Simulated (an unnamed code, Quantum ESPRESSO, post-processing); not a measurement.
# Gate doping of Cl-CC-Cl chair, 1 layer, part 5 of 7

How rigid are the bands of Cl-CC-Cl chair, 1 layer under field-effect doping?

Quantum ESPRESSO 7.5; plane-wave DFT, PBE, GBRV ultrasoft pseudopotentials; geometry by the unnamed code with PAW datasets.

So far. Step 7 (Ground state: charge -0.0218 e against a gate): The run needed 13 iterations to bring the estimated error under 1e-07 Ry. Step 8 (Density by pp.x): The density integrates to 22.022 electrons, as the 22.02 of the input ask.

## 10. Induced charge

The planar mean oscillates, so the rows of the table below give means over windows of 1.27 Å about each position, cut where the curve ends. Its maxima inside the range that stand out by 2 % of the span (Å: e/Å³): 10.2: 0.00246, 11.5: -1.0e-4, 12.7: 0.00139, 13.8: 1.3e-4, 16.8: 8.7e-5. Its minima: 11.2: -3.7e-4, 12.0: -5.4e-4, 13.3: -3.6e-4, 15.4: -2.5e-4.

Planar mean against z; means over each step:

z (Å), planar mean (e/Å³) and a bar from the least value:
```
     5.71    0.00000 ##
     6.98    0.00000 ##
     8.26    0.00009 ####
     9.53    0.00119 ##############################
    10.79    0.00086 ######################
    12.06   -0.00009 
    13.33    0.00030 #########
    14.61   -0.00001 ##
    15.88   -0.00010 
    17.15    0.00007 ####
    18.42    0.00002 ###
    19.69    0.00000 ##
    20.96    0.00000 ##
    22.23    0.00000 ##
```

Table of running integral, electrons below z by z:

```
z (Å)  running integral, electrons below z (e/Å²)
  6.5                                     -1.5e-7
  7.0                                     -7.0e-7
  7.5                                     -2.5e-6
  8.0                                      1.4e-6
  8.5                                      4.0e-5
  9.0                                      1.7e-4
  9.5                                      5.2e-4
 10.0                                     0.00138
 10.5                                     0.00252
 11.0                                     0.00283
 11.5                                     0.00270
 12.0                                     0.00250
 12.5                                     0.00245
 13.0                                     0.00301
 13.5                                     0.00295
 14.0                                     0.00299
 14.5                                     0.00300
 15.0                                     0.00300
 15.5                                     0.00290
 16.0                                     0.00283
 16.5                                     0.00285
 17.0                                     0.00289
 17.5                                     0.00293
 18.0                                     0.00295
 18.5                                     0.00296
 19.0                                     0.00296
 19.5                                     0.00297
 20.0                                     0.00297
 20.5                                     0.00297
 21.0                                     0.00297
 21.5                                     0.00297
 22.0                                     0.00297
 22.5                                     0.00297
 23.0                                     0.00297
 23.5                                     0.00297
 24.0                                     0.00297
 24.5                                     0.00297
 25.0                                     0.00297
 25.5                                     0.00297
```

## 11. Ground state: charge 0.0218 e against a gate

g2.in

```
&control
  prefix = 'g2'
  outdir = './out'
  pseudo_dir = './pseudo'
  calculation = 'scf'
  tprnfor = .true.
  tefield = .true.
  dipfield = .true.
  gate = .true.
/
&system
  ibrav = 0
  nat = 4
  ntyp = 2
  ecutwfc = 40
  ecutrho = 200
  occupations = 'smearing'
  smearing = 'fd'
  degauss = 0.004
  edir = 3
  emaxpos = 0.210506
  eopreg = 0.01
  eamp = 0.0
  zgate = 0.222506
  block = .true.
  block_1 = 0.14578
  block_2 = 0.299233
  block_height = 2.0
  tot_charge = 0.0218
  nbnd = 17
/
&electrons
  conv_thr = 1e-07
  mixing_beta = 0.4
  electron_maxstep = 120
  mixing_mode = 'local-TF'
  startingpot = 'file'
/
ATOMIC_SPECIES
  Cl  35.4500  cl_pbe_v1.4.uspp.F.UPF
  C   12.0110  c_pbe_v1.2.uspp.F.UPF
CELL_PARAMETERS angstrom
  2.91236399479853 -0.00000000000000 -0.00000000000000
  -1.45618199739926 2.52218120456265 -0.00000000000000
  -0.00000000000000 -0.00000000000000 26.06666666670000
ATOMIC_POSITIONS crystal
  Cl  0.666666666667 0.333333333333 0.422980793916
  C   0.666666666667 0.333333333333 0.490235704282
  C   0.333333333333 0.666666666667 0.509764295302
  Cl  0.333333333333 0.666666666667 0.577019206500
K_POINTS automatic
  18 18 1 0 0 0
```

Command:

```bash
$ cp -r out/g1.save out/g2.save
$ OMP_NUM_THREADS=1 mpirun -n 4 pw.x -nk 4 -in g2.in > g2.out
```

Output:

```text
[banner, memory and clock lines left out]
Program PWSCF v.7.5 starts
[...]
Message from routine setup:
[...]
number of electrons       =        21.98
     number of Kohn-Sham states=           17
     kinetic-energy cutoff     =      40.0000  Ry
     charge density cutoff     =     200.0000  Ry
[...]
number of k points=    37  Fermi-Dirac smearing, width (Ry)=  0.0040
[...]
Dense  grid:    61901 G-vectors     FFT dimensions: (  25,  25, 225)
[...]
The initial density is read from file :
[...]
negative rho (up, down):  2.971E-02 0.000E+00
[...]
Starting wfcs are   16 randomized atomic wfcs +    1 random wfcs
[...]
negative rho (up, down):  2.981E-02 0.000E+00
[...]
estimated scf accuracy    <       0.13062845 Ry
[...]
negative rho (up, down):  3.190E-02 0.000E+00
[...]
estimated scf accuracy    <       0.08161658 Ry
[...]
negative rho (up, down):  3.396E-02 0.000E+00
[...]
estimated scf accuracy    <       0.00918851 Ry
[...]
negative rho (up, down):  3.296E-02 0.000E+00
[...]
estimated scf accuracy    <       0.00094852 Ry
[...]
negative rho (up, down):  3.139E-02 0.000E+00
[...]
estimated scf accuracy    <       0.00034657 Ry
[...]
negative rho (up, down):  3.092E-02 0.000E+00
[...]
estimated scf accuracy    <       0.00020415 Ry
[...]
negative rho (up, down):  2.994E-02 0.000E+00
[...]
estimated scf accuracy    <       0.00018540 Ry
[...]
negative rho (up, down):  3.004E-02 0.000E+00
[...]
estimated scf accuracy    <       0.00012899 Ry
[...]
negative rho (up, down):  2.987E-02 0.000E+00
[...]
estimated scf accuracy    <       0.00014684 Ry
[...]
negative rho (up, down):  2.975E-02 0.000E+00
[...]
estimated scf accuracy    <       0.00005226 Ry
[...]
negative rho (up, down):  2.993E-02 0.000E+00
[...]
estimated scf accuracy    <       0.00002198 Ry
[...]
negative rho (up, down):  3.000E-02 0.000E+00
[...]
estimated scf accuracy    <       0.00000890 Ry
[...]
negative rho (up, down):  2.988E-02 0.000E+00
[...]
estimated scf accuracy    <       0.00000098 Ry
[...]
negative rho (up, down):  2.983E-02 0.000E+00
[...]
Total length         48.7663 bohr
[...]
estimated scf accuracy    <       0.00000036 Ry
[...]
negative rho (up, down):  2.983E-02 0.000E+00
[...]
Computed dipole along edir(3) :
[...]
Dipole                0.1855 Ry au,          0.4715 Debye
        Dipole field          0.0018 Ry au,
        Potential amp.       -0.1760 Ry
        Total length         48.7663 bohr
[...]
the Fermi energy is    -0.8981 ev
!    total energy              =     -87.44834569 Ry
     estimated scf accuracy    <       0.00000003 Ry
     smearing contrib. (-TS)   =      -0.00020016 Ry
     internal energy E=F+TS    =     -87.44814552 Ry
[...]
one-electron contribution =   -1145.41174131 Ry
     hartree contribution      =     577.08854316 Ry
     xc contribution           =     -25.89847634 Ry
     ewald contribution        =     504.54536545 Ry
     electric field correction =       0.00033466 Ry
     gate field correction     =       2.22782885 Ry
     convergence has been achieved in  15 iterations
     negative rho (up, down):  2.983E-02 0.000E+00
[...]
Total force =     0.004179     Total SCF correction =     0.000345
[...]
```

Read from the output:

| Item | Value |
| --- | --- |
| Fermi energy | -0.8981 eV |

## 12. Valence density

g2.rho.in

```
&inputpp
  prefix = 'g2'
  outdir = './out'
  filplot = 'g2.rho.dat'
  plot_num = 0
/
```

Command:

```bash
$ OMP_NUM_THREADS=1 mpirun -n 4 pp.x -in g2.rho.in > g2.rho.out
```

Numbers from this step:

```
electrons by integration : 21.98 e
```

## 13. Potential by pp.x

The vacuum level is read from the electrostatic potential (plot_num = 11), averaged over planes.

g2.pot.in

```
&inputpp
  prefix = 'g2'
  outdir = './out'
  filplot = 'g2.pot.dat'
  plot_num = 11
/
```

Command:

```bash
$ OMP_NUM_THREADS=1 mpirun -n 4 pp.x -in g2.pot.in > g2.pot.out
```

## 14. Band structure: charge 0.0218 e against a gate

g2.bands.in

```
&control
  prefix = 'g2.bands'
  outdir = './out'
  pseudo_dir = './pseudo'
  calculation = 'bands'
  tefield = .true.
  dipfield = .true.
  gate = .true.
/
&system
  ibrav = 0
  nat = 4
  ntyp = 2
  ecutwfc = 40
  ecutrho = 200
  occupations = 'smearing'
  smearing = 'fd'
  degauss = 0.004
  edir = 3
  emaxpos = 0.210506
  eopreg = 0.01
  eamp = 0.0
  zgate = 0.222506
  block = .true.
  block_1 = 0.14578
  block_2 = 0.299233
  block_height = 2.0
  tot_charge = 0.0218
  nbnd = 17
/
&electrons
  conv_thr = 1e-07
  mixing_beta = 0.4
  electron_maxstep = 120
  mixing_mode = 'local-TF'
/
ATOMIC_SPECIES
  Cl  35.4500  cl_pbe_v1.4.uspp.F.UPF
  C   12.0110  c_pbe_v1.2.uspp.F.UPF
CELL_PARAMETERS angstrom
  2.91236399479853 -0.00000000000000 -0.00000000000000
  -1.45618199739926 2.52218120456265 -0.00000000000000
  -0.00000000000000 -0.00000000000000 26.06666666670000
ATOMIC_POSITIONS crystal
  Cl  0.666666666667 0.333333333333 0.422980793916
  C   0.666666666667 0.333333333333 0.490235704282
  C   0.333333333333 0.666666666667 0.509764295302
  Cl  0.333333333333 0.666666666667 0.577019206500
K_POINTS crystal_b
4
  0.0000000000 0.0000000000 0.0000000000 14
  0.5000000000 0.0000000000 0.0000000000 14
  0.3333333333 0.3333333333 0.0000000000 14
  0.0000000000 0.0000000000 0.0000000000 1
```

Command:

```bash
$ cp -r out/g2.save out/g2.bands.save
$ cp out/g2.xml out/g2.bands.xml
$ OMP_NUM_THREADS=1 mpirun -n 4 pw.x -nk 4 -in g2.bands.in > g2.bands.out
```

Output:

```text
[banner, memory and clock lines left out]
Program PWSCF v.7.5 starts
[citation notice left out]

[...]
Message from routine setup:
[...]
bravais-lattice index     =            0
     lattice parameter (alat)  =       5.5036  a.u.
     unit-cell volume          =    1292.1235 (a.u.)^3
     number of atoms/cell      =            4
     number of atomic types    =            2
     number of electrons       =        21.98
     number of Kohn-Sham states=           17
     kinetic-energy cutoff     =      40.0000  Ry
     charge density cutoff     =     200.0000  Ry
     Exchange-correlation= SLA  PW   PBE  PBE
                           (   1   4   3   4   0   0   0)

[...]
PseudoPot. # 1 for Cl read from file:
     ./pseudo/cl_pbe_v1.4.uspp.F.UPF
     Pseudo is Ultrasoft + core correction, Zval =  7.0
     Generated by new atomic code, or converted to UPF format
     Using radial grid of  909 points,  6 beta functions with:
                l(1) =   0
                l(2) =   0
                l(3) =   1
                l(4) =   1
                l(5) =   2
                l(6) =   2
     Q(r) pseudized with  8 coefficients,  rinner =    1.300   1.300   1.300
                                                       1.300   1.300

     PseudoPot. # 2 for C  read from file:
     ./pseudo/c_pbe_v1.2.uspp.F.UPF
     Pseudo is Ultrasoft + core correction, Zval =  4.0
     Generated by new atomic code, or converted to UPF format
     Using radial grid of  721 points,  4 beta functions with:
                l(1) =   0
                l(2) =   0
                l(3) =   1
                l(4) =   1
     Q(r) pseudized with  8 coefficients,  rinner =    1.100   1.100   1.100

     atomic species   valence    mass     pseudopotential
     Cl                7.00    35.45000     Cl( 1.00)
     C                 4.00    12.01100     C ( 1.00)

      6 Sym. Ops. (no inversion) found

                                    s                        frac. trans.

      isym =  1     identity

 cryst.   s( 1) = (     1          0          0      )
                  (     0          1          0      )
                  (     0          0          1      )

 cart.    s( 1) = (  1.0000000 -0.0000000  0.0000000 )
                  (  0.0000000  1.0000000  0.0000000 )
                  (  0.0000000  0.0000000  1.0000000 )

      isym =  2     120 deg rotation - cryst. axis [0,0,1]

 cryst.   s( 2) = (     0          1          0      )
                  (    -1         -1          0      )
                  (     0          0          1      )

 cart.    s( 2) = ( -0.5000000 -0.8660254  0.0000000 )
                  (  0.8660254 -0.5000000  0.0000000 )
                  (  0.0000000  0.0000000  1.0000000 )

      isym =  3     120 deg rotation - cryst. axis [0,0,-1]

 cryst.   s( 3) = (    -1         -1          0      )
                  (     1          0          0      )
                  (     0          0          1      )

 cart.    s( 3) = ( -0.5000000  0.8660254  0.0000000 )
                  ( -0.8660254 -0.5000000  0.0000000 )
                  (  0.0000000  0.0000000  1.0000000 )

      isym =  4     inv. 180 deg rotation - cart. axis [1,0,0]

 cryst.   s( 4) = (    -1          0          0      )
                  (     1          1          0      )
                  (     0          0          1      )

 cart.    s( 4) = ( -1.0000000  0.0000000  0.0000000 )
                  (  0.0000000  1.0000000  0.0000000 )
                  (  0.0000000  0.0000000  1.0000000 )

      isym =  5     inv. 180 deg rotation - cryst. axis [0,1,0]

 cryst.   s( 5) = (     1          1          0      )
                  (     0         -1          0      )
                  (     0          0          1      )

 cart.    s( 5) = (  0.5000000  0.8660254  0.0000000 )
                  (  0.8660254 -0.5000000  0.0000000 )
                  (  0.0000000  0.0000000  1.0000000 )

      isym =  6     inv. 180 deg rotation - cryst. axis [1,1,0]

 cryst.   s( 6) = (     0         -1          0      )
                  (    -1          0          0      )
                  (     0          0          1      )

 cart.    s( 6) = (  0.5000000 -0.8660254  0.0000000 )
                  ( -0.8660254 -0.5000000  0.0000000 )
                  (  0.0000000  0.0000000  1.0000000 )

[...]
number of k points=    43  Fermi-Dirac smearing, width (Ry)=  0.0040
[...]
Dense  grid:    61901 G-vectors     FFT dimensions: (  25,  25, 225)

     Smooth grid:    44023 G-vectors     FFT dimensions: (  24,  24, 200)

     Adding charged plate to compensate the charge of the system - add_gatefield
     see PRB 89, 245406 (2014), works only for 2D systems perpendicular to z
                                i.e. 3rd lattice vector is (0,0,c)

        prefactor of the potential in [Ha a.u.]:     0.005222
               position of the gate within cell:     0.22251
         ion-gate + gate-gate contribution to the total energy:     2.227829
                         gate-gate contribution:     0.000935

        Adding potential to prevent charge spilling into region of the gate
        Potential is linearly increased and decreased within the first/last eopreg of block_size
        block_size =  0.15345 in units of unit cell length
        block_height =  2.00000 in Ry

     The potential is recalculated from file :
     ./out/g2.bands.save/charge-density

     negative rho (up, down):  2.983E-02 0.000E+00

     Adding external electric field

     Computed dipole along edir(3) :
        Elec. dipole         -2.2679 Ry au,         -5.7645 Debye
        Ion. dipole          -2.2661 Ry au,         -5.7600 Debye
        Dipole                0.1855 Ry au,          0.4715 Debye
        Dipole field          0.0018 Ry au,

        Potential amp.       -0.1760 Ry
        Total length         48.7663 bohr

     Starting wfcs are   16 randomized atomic wfcs +    1 random wfcs

     Band Structure Calculation
     Davidson diagonalization with overlap

     Computing kpt #:     1  of    11 on this pool

     Computing kpt #:     2  of    11 on this pool

     Computing kpt #:     3  of    11 on this pool

     Computing kpt #:     4  of    11 on this pool

     Computing kpt #:     5  of    11 on this pool

     Computing kpt #:     6  of    11 on this pool

     Computing kpt #:     7  of    11 on this pool

     Computing kpt #:     8  of    11 on this pool

     Computing kpt #:     9  of    11 on this pool

     Computing kpt #:    10  of    11 on this pool

     Computing kpt #:    11  of    11 on this pool

     ethr =  4.55E-10,  avg # of iterations = 66.1

     End of band structure calculation

          k = 0.0000 0.0000 0.0000 (  5607 PWs)   bands (ev):

   -20.8150 -19.3084 -15.7168 -10.3848  -6.7159  -5.1828  -5.1828  -2.1682
    -2.1682  -0.8961  -0.8961   0.6521   1.0411   2.4185   2.8585   2.8585
     2.9570

          k = 0.0357 0.0206 0.0000 (  5607 PWs)   bands (ev):

   -20.7959 -19.2929 -15.6991 -10.3729  -6.7183  -5.3093  -5.2203  -2.2516
    -2.1801  -0.9916  -0.9148   0.7398   1.0756   2.4329   2.8604   2.9083
     2.9910

[...]
```

Read from the output:

```
valence top, on the run's zero       : -0.8961 eV
conduction bottom, on the run's zero : 0.6521 eV
gap by band count                    : 1.548 eV
```

Band numbers count within the set of bands kept for display. The electronic bands at the labelled points (eV, zero at the Fermi level; v1 is the highest filled band, c1 the lowest empty one):

| point | v4 | v3 | v2 | v1 | c1 | c2 | c3 | c4 |
| --- | --- | --- | --- | --- | --- | --- | --- | --- |
| Γ | -1.27 | -1.27 | 0.00 | 0.00 | 1.55 | 1.94 | 3.32 | 3.76 |
| halfway | -3.71 | -3.01 | -1.82 | -0.68 | 2.15 | 2.79 | 3.81 | 5.25 |
| M | -5.30 | -5.18 | -2.37 | -1.26 | 1.76 | 3.72 | 3.90 | 6.01 |
| halfway | -5.25 | -4.99 | -3.40 | -2.47 | 3.49 | 3.93 | 4.21 | 5.77 |
| K | -5.37 | -4.32 | -4.25 | -3.99 | 4.09 | 4.18 | 5.25 | 6.38 |
| halfway | -3.73 | -3.65 | -2.22 | -1.44 | 3.03 | 3.41 | 3.68 | 4.98 |
| Γ | -1.27 | -1.27 | 0.00 | 0.00 | 1.55 | 1.94 | 3.32 | 3.76 |

An edge by band count lies at the Fermi level or within reach of the smearing, so that band is partly filled.

Along this path the valence top lies at Γ and the conduction bottom at Γ.

## 15. Induced charge

The planar mean by z:

```csv
z (Å),planar mean (e/Å³)
6.0,-8.5e-8
6.5,-4.0e-7
7.0,-2.0e-6
7.5,-9.0e-6
8.0,-2.4e-5
8.5,-7.5e-5
9.0,-2.5e-4
9.5,-8.1e-4
10.0,-0.00200
10.5,-0.00211
11.0,-5.2e-4
11.5,-2.9e-5
12.0,4.9e-4
12.5,-1.0e-4
13.0,-3.7e-4
13.5,4.5e-4
14.0,-7.4e-5
14.5,-6.6e-5
15.0,-5.1e-4
15.5,1.9e-5
16.0,1.2e-4
16.5,4.1e-5
17.0,1.2e-5
17.5,3.3e-6
18.0,8.8e-7
18.5,1.9e-7
```

Table of running integral, electrons below z by z:

```csv
z (Å),"running integral, electrons below z (e/Å²)"
6.5,-1.6e-7
7.0,-7.7e-7
7.5,-3.6e-6
8.0,-1.2e-5
8.5,-3.8e-5
9.0,-1.2e-4
9.5,-4.0e-4
10.0,-0.00116
10.5,-0.00230
11.0,-0.00287
11.5,-0.00293
12.0,-0.00278
12.5,-0.00263
13.0,-0.00299
13.5,-0.00277
14.0,-0.00274
14.5,-0.00277
15.0,-0.00296
15.5,-0.00308
16.0,-0.00302
16.5,-0.00298
17.0,-0.00297
17.5,-0.00297
18.0,-0.00297
18.5,-0.00297
19.0,-0.00297
19.5,-0.00297
20.0,-0.00297
20.5,-0.00297
21.0,-0.00297
21.5,-0.00297
22.0,-0.00297
22.5,-0.00297
23.0,-0.00297
23.5,-0.00297
24.0,-0.00297
24.5,-0.00297
25.0,-0.00297
25.5,-0.00297
```

[end of part 5 of 7]

[Logs are printed without paths, hosts, clocks, repeated set-up lines and the standing remarks that a program may print on its own settings, such as how far it seeks lower states.]

[Hosts, paths, dates, database ids (printed as entryN), source tags and the programs' standing remarks are cut or masked in the printed files.]

[Maps of the electrostatic potential energy from the unnamed code leave out the sawtooth potential of an applied field or a dipole correction, so their vacuum need not be flat; planar profiles and work functions include it.]
